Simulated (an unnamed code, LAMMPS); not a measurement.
# A ladder of settings on amorphous polythiophene (as short chains C22S5H16) at 500 K (86 atoms), part 2 of 4

Aim: see how far forces, energy, pressure and gap of amorphous polythiophene (as short chains C22S5H16) at 500 K (86 atoms) move when the settings change, and what each change costs. A setting counts as converged where the r.m.s. difference of forces stays under 1 % of the r.m.s. force.

unnamed code; Kohn-Sham DFT, PBE+D3(BJ), PAW (set soft_2), plane waves.

The cell: 44 C, 10 S and 32 H. The network of contacts between molecules at the start is that of the classical potential that made the cell. The density was typed from a rule of thumb and may lie off the real one at this temperature. Only the Γ point is sampled in the main run, in a cell whose shortest periodic width is 11 Å.

So far. Step 3 (Plane-wave single point): The r.m.s. force component of 1.2 eV/Å and the pressure of 3.4 GPa set the scale for the differences below.

## 4. Functional RPBE+D3(BJ)

This functional strengthens the gradient correction of exchange, which tends to weaken binding against PBE. Besides, the parameters of the dispersion term change with the functional.

This step: Kohn-Sham DFT, RPBE+D3(BJ), PAW (set soft_2), plane waves (unnamed code).

input.yaml reads:

```yaml
crystal:
  lattice:
    - [10.82419, 0.0, 0.0]
    - [0.0, 10.82419, 0.0]
    - [0.0, 0.0, 10.82419]
  atoms:
    [... the 86 atom lines of step 3 ...]
kpoints:
  mp_grid: { grid: [1, 1, 1] }
hamiltonian:
  xc: rpbe
  dispersion: d3bj
scf:
  occupations: { method: fixed }
output:
  forces: true
  stress: true
  populations: true
  dos:
    method: { smearing: { sigma: 0.15 } }
    de: 0.1
    projected: { site_lists: { C: [C], H: [H], S: [S] } }
  eigenvalues: true
```

Run with:

```console
dft run input.yaml --threads 4 --pin off --max-ram 8192MiB --backend cpu --events-out ev --progress --plain --runs-dir out
```

Numbers of over 12 decimals in the logs are rounded to 6 here.

The program printed:

```text
[...]
Crystal: 86 atoms, lattice volume = 1268.196 Å³
Basis set: ecut = 420 eV, 24837 PW (Γ), exchange–correlation on 150×150×150 points (8 copies of the dense FFT grid, shifted against one another)
Bands: 220, of which v1, the nominal top of the filled ones, is band 134 counted from 1 (133 counted from 0)
Symmetry: 1 space group operations
[...]
k-points: 1
[...]
SCF iter   1: F=—  HF=-20680.458400 eV  |F-HF|=—  |Δ(HF+E_count)|=         —  Δρ=6.80e-3  dr2=1.02e0  ethr=1.77e-3  ⟨swp⟩=5.0  Hψ=797  notcnv=0  defer=84
[...]
SCF iter   9: F=—  HF=-20680.206325 eV  |F-HF|=—  |Δ(HF+E_count)|=   2.98e-7  Δρ=3.53e-6  dr2=2.41e-7  ethr=2.94e-10  ⟨swp⟩=2.0  Hψ=263  notcnv=0  defer=84
SCF iter  10: F=-20680.206325 eV  HF=-20680.206325 eV  |F-HF|=2.57e-8  |Δ(HF+E_count)|=   8.66e-8  Δρ=9.34e-7  dr2=1.56e-8  ethr=3.73e-11  ⟨swp⟩=18.0  Hψ=1678  notcnv=0
WARN: dispersion: an atom stands within reach of a switch of its C6 between two reference coordination numbers of its element: through that C6 alone, e_disp changes by 0.025 eV or more while the distances to its neighbours run over a stretch of 0.05 Å that contains this geometry (sites counted from 0 in the run's list of atoms or, [...]
SCF 1 converged in 10 iterations: F = -20680.206325 eV  dr2 = 1.56e-8
[...]
SCF converged after 10 iterations
Free energy (F): -20680.206325 eV
[...]
Internal energy: -20680.206325 eV  (E = F + TS)
E sigma→0 (E₀):  -20680.206325 eV
Fermi energy:    1.040739 eV
[...]
Σ components = -20680.206325   (vs F -20680.206325, Δ=0.00e0)
--- Forces (eV/Å), atoms counted from 1 ---
  atom   1  C     -0.71452274     2.12115662    -0.89988038
  atom   2  C      1.14486912    -2.56001172    -0.25933970
  atom   3  C      0.37646431     2.10825384     2.45769986
  atom   4  C      1.17415483     0.81102790     3.68912614
[...]
atom  86  H     -0.32696132     0.06407065    -0.33587300
  max |Σ_I F_I| component: 9.37e-5 eV/Å
--- Stress (GPa, compression-positive) ---
        5.128306      -1.118172       1.151159
       -1.118173       2.857158      -0.459214
        1.151159      -0.459214       3.913505
  P = ⅓ Tr σ = 3.9663 GPa (39.663 kbar)
--- Band table (eV) ---
[...]
--- Löwdin populations: 86 sites ---
  site symbol       q [e]
     0      C      4.4484
     1      C      4.0942
     2      C      4.1678
[...]
85      H      0.8058
  spilling = 0.013756 (of n_electrons = 268.000000)
```

Run time: 10 s. Hardware: 4 threads of Arm Neoverse V2, shared host; peak memory 1.2 GiB; 38 s of CPU time.

The program notes that the dispersion model switches parameters near this geometry.

Forces differ from the reference by 120 meV/Å r.m.s., 9.8 % of their size; the pressure by +0.57 GPa and the gap by +0.014 eV. The program warns that the dispersion model switches parameters near this geometry, so part of the change in forces and pressure may be an artefact.

## 5. Support functions low

With localised support functions most steps grow linearly with size, though the diagonalisation grows faster unless the density matrix is cut; this run measures error and cost at this size.

This step: Kohn-Sham DFT, PBE+D3(BJ), PAW (set soft_2), localised support functions (low) (unnamed code).

input.yaml, the sections that differ from step 4:

```yaml
hamiltonian:
  xc: pbe
  dispersion: d3bj
scf:
  occupations: { method: fixed }
  eigensolver: { kind: { support_functions: { accuracy: low } } }
  max_iter: 150
output:
  forces: true
  stress: true
  populations: true
  dos:
    method: { smearing: { sigma: 0.1 } }
    de: 0.1
    projected: { site_lists: { C: [C], H: [H], S: [S] } }
  eigenvalues: true
# crystal, kpoints: as in step 4
```

The program printed:

```text
Warning: scf.eigensolver.kind.support_functions: disabling space-group detection — the functions' gradient is summed over unrotated k-points, so no spatial operation reduces the k-mesh or symmetrises the density; time reversal is kept, so that k and −k are solved as one point where they differ and the mesh holds both, and exact exchange and, on two spinor components, a DFT+U term hold to it where the run has them: [...]
settings of this run that can trade accuracy for cost: scf.eigensolver.kind.support_functions; scf.eigensolver.kind.support_functions.accuracy: low [...]
[...]
Crystal: 86 atoms, lattice volume = 1268.196 Å³
Basis set: ecut = 420 eV, 24837 PW (Γ), exchange–correlation on 150×150×150 points (8 copies of the dense FFT grid, shifted against one another)
Bands: 161, of which v1, the nominal top of the filled ones, is band 134 counted from 1 (133 counted from 0)
Symmetry: 1 space group operations
k-points: 1
[...]
SCF iter   1: F=—  HF=-20593.040496 eV  |F-HF|=—  |Δ(HF+E_count)|=         —  Δρ=1.05e-1  dr2=1.96e2  ethr=1.00e-1
[...]
SCF iter  11: F=—  HF=-20567.452045 eV  |F-HF|=—  |Δ(HF+E_count)|=   9.18e-4  Δρ=2.26e-5  dr2=1.85e-5  ethr=2.45e-8  κ⁻¹=1.7e-5(r=7)
SCF iter  12: F=-20567.452734 eV  HF=-20567.452736 eV  |F-HF|=1.83e-6  |Δ(HF+E_count)|=   6.91e-4  Δρ=1.17e-5  dr2=5.99e-6  ethr=6.91e-9
SCF 1 converged in 12 iterations: F = -20567.459552 eV  dr2 = 5.99e-6
[...]
output.dos: on the support functions the solved levels are converged up to 3.933 eV from the Fermi level, so that the curves end at 3.284 eV, below the run's highest bands: a larger scf.n_extra_bands or scf.max_iter (beside forces or a stress its default or more) can extend them
SCF converged after 12 iterations
Stability not checked: this state was not tested for a lower state beside it, because the mixer in use, unlike msr1, does not test its closes by its own steps (another_mixer; see scf.mixing.algorithm and scf.lower_state_search)
Free energy (F): -20567.459552 eV
[...]
Internal energy: -20567.459552 eV  (E = F + TS)
E sigma→0 (E₀):  -20567.459552 eV
Fermi energy:    0.929579 eV
[...]
Σ components = -20567.459552   (vs F -20567.459552, Δ=0.00e0)
--- Forces (eV/Å), atoms counted from 1 ---
  atom   1  C     -0.75033873     2.18683410    -0.83770536
  atom   2  C      1.07352849    -2.49968171    -0.21941535
  atom   3  C      0.20480747     2.08266958     2.11244420
  atom   4  C      1.27436920     0.57949991     3.48323789
[...]
atom  86  H     -0.35436418     0.06535709    -0.33936446
  max |Σ_I F_I| component: 1.74e-2 eV/Å
--- Stress (GPa, compression-positive) ---
        4.443040      -1.029847       1.108250
       -1.029850       2.422888      -0.451101
        1.108262      -0.451097       3.263556
  P = ⅓ Tr σ = 3.3765 GPa (33.765 kbar)
--- Band table (eV) ---
[...]
--- Löwdin populations: 86 sites ---
  site symbol       q [e]
     0      C      4.4624
     1      C      4.0943
     2      C      4.1738
[...]
85      H      0.8040
  spilling = 0.013388 (of n_electrons = 268.000000)
[...]
```

Elapsed: 56 s, on 4 threads; peak memory 1.6 GiB.

The program notes that the band table was not solved further than the SCF left it and it switched symmetry off.

Keys that differ from the reference: support_functions.accuracy = "low" and scf.max_iter = 150.

Forces differ from the reference by 4.3 meV/Å r.m.s., 0.35 % of their size, within a tolerance of 1 %; the energy by -3.1 meV/atom and the pressure by -0.021 GPa. It took 56 s and 12 cycles; the reference's time can't be set against it, since the two runs asked for unlike analyses.

## 6. K-mesh 2×2×2

A denser mesh tests the sampling of the Brillouin zone.

This step: Kohn-Sham DFT, PBE+D3(BJ), PAW (set soft_2), plane waves (unnamed code).

input.yaml, the sections that differ from step 5:

```yaml
kpoints:
  mp_grid: { grid: [2, 2, 2] }
scf:
  occupations: { method: fixed }
# crystal, hamiltonian, output: as in step 5
```

The program printed:

```text
[...]
Crystal: 86 atoms, lattice volume = 1268.196 Å³
Basis set: ecut = 420 eV, 24837 PW (Γ), exchange–correlation on 150×150×150 points (8 copies of the dense FFT grid, shifted against one another)
Bands: 220, of which v1, the nominal top of the filled ones, is band 134 counted from 1 (133 counted from 0)
Symmetry: 1 space group operations
[...]
k-points: 8
[...]
SCF iter   1: F=—  HF=-20567.452882 eV  |F-HF|=—  |Δ(HF+E_count)|=         —  Δρ=6.48e-3  dr2=1.09e0  ethr=1.77e-3  ⟨swp⟩=5.0  Hψ=6378  notcnv=0  defer=672
[...]
SCF iter   9: F=—  HF=-20567.185176 eV  |F-HF|=—  |Δ(HF+E_count)|=   1.86e-7  Δρ=4.10e-6  dr2=3.39e-7  ethr=3.47e-10  ⟨swp⟩=2.0  Hψ=2106  notcnv=0  defer=654
SCF iter  10: F=-20567.185176 eV  HF=-20567.185176 eV  |F-HF|=9.43e-9  |Δ(HF+E_count)|=   8.77e-8  Δρ=1.04e-6  dr2=2.15e-8  ethr=3.73e-11  ⟨swp⟩=16.2  Hψ=13679  notcnv=0
SCF 1 converged in 10 iterations: F = -20567.185176 eV  dr2 = 2.15e-8
[...]
SCF converged after 10 iterations
Free energy (F): -20567.185176 eV
[...]
Internal energy: -20567.185176 eV  (E = F + TS)
E sigma→0 (E₀):  -20567.185176 eV
Fermi energy:    1.016430 eV
[...]
Σ components = -20567.185176   (vs F -20567.185176, Δ=0.00e0)
--- Forces (eV/Å), atoms counted from 1 ---
  atom   1  C     -0.75896690     2.18876142    -0.83687265
  atom   2  C      1.08483302    -2.50761969    -0.23602408
  atom   3  C      0.18482513     2.10245911     2.10733850
  atom   4  C      1.27357091     0.55235196     3.47831739
[...]
atom  86  H     -0.36149405     0.06914461    -0.33283644
  max |Σ_I F_I| component: 6.09e-5 eV/Å
--- Stress (GPa, compression-positive) ---
        4.487903      -1.027361       1.122935
       -1.027361       2.439445      -0.438312
        1.122935      -0.438312       3.265522
  P = ⅓ Tr σ = 3.3976 GPa (33.976 kbar)
--- Band table (eV; the first three rows and the last of 8) ---
[...]
--- Löwdin populations: 86 sites ---
  site symbol       q [e]
     0      C      4.4626
     1      C      4.0947
     2      C      4.1738
[...]
85      H      0.8041
  spilling = 0.013395 (of n_electrons = 268.000000)
```

It took 85 s on 4 threads; peak memory 5.8 GiB; 5.6 min of CPU time.

Forces differ from the reference by 14 meV/Å r.m.s., 1.1 % of their size, over a tolerance of 1 %; the energy by +0.100 meV/atom and the gap by -0.13 eV. It took 85 s and 10 cycles; the reference's time can't be set against it, since the two runs asked for unlike analyses. This is the tighter run, so the reference isn't converged in this setting (nor is this run shown to be).

## 7. Own harder PAW set (820 eV)

The potentials are swapped, which tests an error that a higher cutoff doesn't remove. Both sets freeze the same number of core electrons. Besides, the cutoff goes from 420 to 820 eV.

This step: Kohn-Sham DFT, PBE+D3(BJ), PAW (dft set), plane waves (unnamed code).

input.yaml, the sections that differ from step 6:

```yaml
kpoints:
  mp_grid: { grid: [1, 1, 1] }
hamiltonian:
  xc: pbe
  dispersion: d3bj
  pseudopotentials: { kind: paw, source: dft }
output:
  forces: true
  stress: true
  populations: true
  dos:
    method: { smearing: { sigma: 0.15 } }
    de: 0.1
    projected: { site_lists: { C: [C], H: [H], S: [S] } }
  eigenvalues: true
# crystal, scf: as in step 6
```

The program printed:

```text
[...]
Crystal: 86 atoms, lattice volume = 1268.196 Å³
Basis set: ecut = 820 eV, 67691 PW (Γ), exchange–correlation on 240×240×240 points (8 copies of the dense FFT grid, shifted against one another)
Bands: 220, of which v1, the nominal top of the filled ones, is band 134 counted from 1 (133 counted from 0)
Symmetry: 1 space group operations
[...]
k-points: 1
[...]
SCF iter   1: F=—  HF=-20628.255659 eV  |F-HF|=—  |Δ(HF+E_count)|=         —  Δρ=1.04e-1  dr2=1.94e2  ethr=3.10e-3  ⟨swp⟩=5.0  Hψ=924  notcnv=0  defer=83
[...]
SCF iter  11: F=—  HF=-20566.924393 eV  |F-HF|=—  |Δ(HF+E_count)|=   1.90e-6  Δρ=5.04e-6  dr2=4.84e-7  ethr=1.59e-9  ⟨swp⟩=2.0  Hψ=272  notcnv=0  defer=83
SCF iter  12: F=-20566.924393 eV  HF=-20566.924393 eV  |F-HF|=4.46e-8  |Δ(HF+E_count)|=   1.45e-7  Δρ=1.96e-6  dr2=8.53e-8  ethr=3.73e-11  ⟨swp⟩=25.0  Hψ=2273  notcnv=0
SCF 1 converged in 12 iterations: F = -20566.924393 eV  dr2 = 8.53e-8
[...]
SCF converged after 12 iterations
Free energy (F): -20566.924393 eV
[...]
Internal energy: -20566.924393 eV  (E = F + TS)
E sigma→0 (E₀):  -20566.924393 eV
Fermi energy:    0.946537 eV
[...]
Σ components = -20566.924393   (vs F -20566.924393, Δ=0.00e0)
--- Forces (eV/Å), atoms counted from 1 ---
  atom   1  C     -0.75695906     2.19039721    -0.83321060
  atom   2  C      1.07388703    -2.50405123    -0.22386055
  atom   3  C      0.20513616     2.08187622     2.11325651
  atom   4  C      1.27301762     0.57908617     3.48132622
[...]
atom  86  H     -0.35737663     0.06456034    -0.33442064
  max |Σ_I F_I| component: 8.15e-5 eV/Å
--- Stress (GPa, compression-positive) ---
        4.440717      -1.027833       1.101798
       -1.027833       2.424936      -0.447110
        1.101798      -0.447110       3.265775
  P = ⅓ Tr σ = 3.3771 GPa (33.771 kbar)
--- Band table (eV) ---
[...]
--- Löwdin populations: 86 sites ---
  site symbol       q [e]
     0      C      4.4433
     1      C      4.0946
     2      C      4.1681
[...]
85      H      0.8094
  spilling = 0.013376 (of n_electrons = 268.000000)
```

Run time: 32 s. Hardware: 4 threads; peak memory 3.1 GiB; 2.1 min of CPU time.

Keys that differ from the reference: hamiltonian.pseudopotentials.kind = "paw" and hamiltonian.pseudopotentials.source = "dft".

Forces differ from the reference by 5.6 meV/Å r.m.s., 0.46 % of their size; the pressure by -0.021 GPa. It took 32 s and 12 cycles; the reference's time can't be set against it, since the two runs asked for unlike analyses.

## 8. A changed input

A doubtful change is made on purpose, to see how the program answers.

This step: Kohn-Sham DFT, PBE+D3(BJ), PAW (set soft_2), plane waves (unnamed code).

input.yaml, the sections that differ from step 7:

```yaml
hamiltonian:
  xc: pbe
  dispersion: d3bj
scf:
  occupations: { method: fixed }
  max_iter: 60
output:
  forces: true
basis:
  ecutwfc: "20 eV"
# crystal, kpoints: as in step 7
```

The program printed:

```text
Warning: basis.ecutwfc = 20 eV is below the records' recommended 420 eV, and the density's cutoff is lower with it unless basis.ecutrho_ratio is high enough to keep the records' density cutoff: compare with a run at a higher cutoff
[...]
Crystal: 86 atoms, lattice volume = 1268.196 Å³
Basis set: ecut = 20 eV, 251 PW (Γ), exchange–correlation on 32×32×32 points (8 copies of the dense FFT grid, shifted against one another)
Bands: 220, of which v1, the nominal top of the filled ones, is band 134 counted from 1 (133 counted from 0)
Symmetry: 1 space group operations
[...]
k-points: 1
[...]
SCF iter   1: F=—  HF=-18406.785006 eV  |F-HF|=—  |Δ(HF+E_count)|=         —  Δρ=3.26e-1  dr2=3.82e3  ethr=1.77e-3  ⟨swp⟩=1.0  Hψ=251  notcnv=0
[...]
SCF iter   8: F=—  HF=-15887.244371 eV  |F-HF|=—  |Δ(HF+E_count)|=   4.82e-2  Δρ=6.69e-4  dr2=3.89e-2  ethr=1.24e-4  ⟨swp⟩=2.0  Hψ=177  notcnv=0  defer=35
automatic band count: iteration 8 solves 171 bands in place of 220: the levels show a gap, and the empty bands left out lie too high to hold charge; the band table lists the bands solved (type scf.n_extra_bands for more)
SCF iter   9: F=—  HF=-15887.238310 eV  |F-HF|=—  |Δ(HF+E_count)|=   6.06e-3  Δρ=2.94e-4  dr2=7.12e-3  ethr=1.45e-5  ⟨swp⟩=2.0  Hψ=194  notcnv=0  defer=35
[...]
SCF iter  20: F=-15877.744796 eV  HF=-15877.744796 eV  |F-HF|=6.22e-7  |Δ(HF+E_count)|=   2.21e-6  Δρ=2.63e-6  dr2=7.08e-7  ethr=3.73e-10  ⟨swp⟩=3.0  Hψ=567  notcnv=0
SCF 1 converged in 20 iterations: F = -15877.744796 eV  dr2 = 7.08e-7
[...]
SCF converged after 20 iterations
Free energy (F): -15877.744796 eV
[...]
Internal energy: -15877.744796 eV  (E = F + TS)
E sigma→0 (E₀):  -15877.744796 eV
Fermi energy:    12.659496 eV
[...]
--- Forces (eV/Å), atoms counted from 1 ---
  atom   1  C     32.39772450   -35.25222841    -1.08306525
  atom   2  C     55.87867292   -35.36571558   -10.79482675
  atom   3  C     23.85725767    23.82682643    98.93587680
  atom   4  C    -21.93803235    70.59293928    83.16576554
  atom   5  C    -24.88639781   -15.66258640   -34.95045055
  atom   6  S    -11.61078788   -86.62993417  -127.62088863
  atom   7  C    -12.27426418   -31.60589816    12.77745422
  atom   8  C      4.57336259    70.93165427    72.63624292
  atom   9  C    -48.69598653    80.91515723    27.91149325
  atom  10  C    -21.01463028   -23.02992264   -12.43491792
  atom  11  S     52.81249988  -106.06559679   -87.37640502
  atom  12  C     26.92596829   -28.17065316    19.08918309
  atom  13  C    -46.78093279    82.09471984    58.42924979
  atom  14  C    -82.56410383    61.63550354    -3.09263449
[...]
atom  85  H    -10.01475352   -37.92536180   -29.23486497
  atom  86  H    -24.14998889    -4.45591014    37.30176994
  max |Σ_I F_I| component: 1.87e0 eV/Å
```

Elapsed: 1.3 s, on 4 threads; peak memory 0.26 GiB.

The program notes that the cutoff lies under the one recommended for these potentials and the forces don't sum to zero within tolerance.

The run converged on the changed input; its numbers don't describe the system as set up.

The fault in the input: a cutoff far too low (basis.ecutwfc = "20 eV"). The fix is to take out basis.ecutwfc.

How far it lies from the reference, the plane-wave single point:

* r.m.s. difference of force components: 46620 meV/Å
* longest difference of force vectors: 160200 meV/Å
* force difference over r.m.s. force: 3828 %

[end of part 2 of 4]

[Logs are printed without paths, hosts, clocks, repeated set-up lines and the standing remarks that a program may print on its own settings, such as how far it seeks lower states.]

[Hosts, paths, dates, database ids (printed as entryN), source tags and the programs' standing remarks are cut or masked in the printed files.]
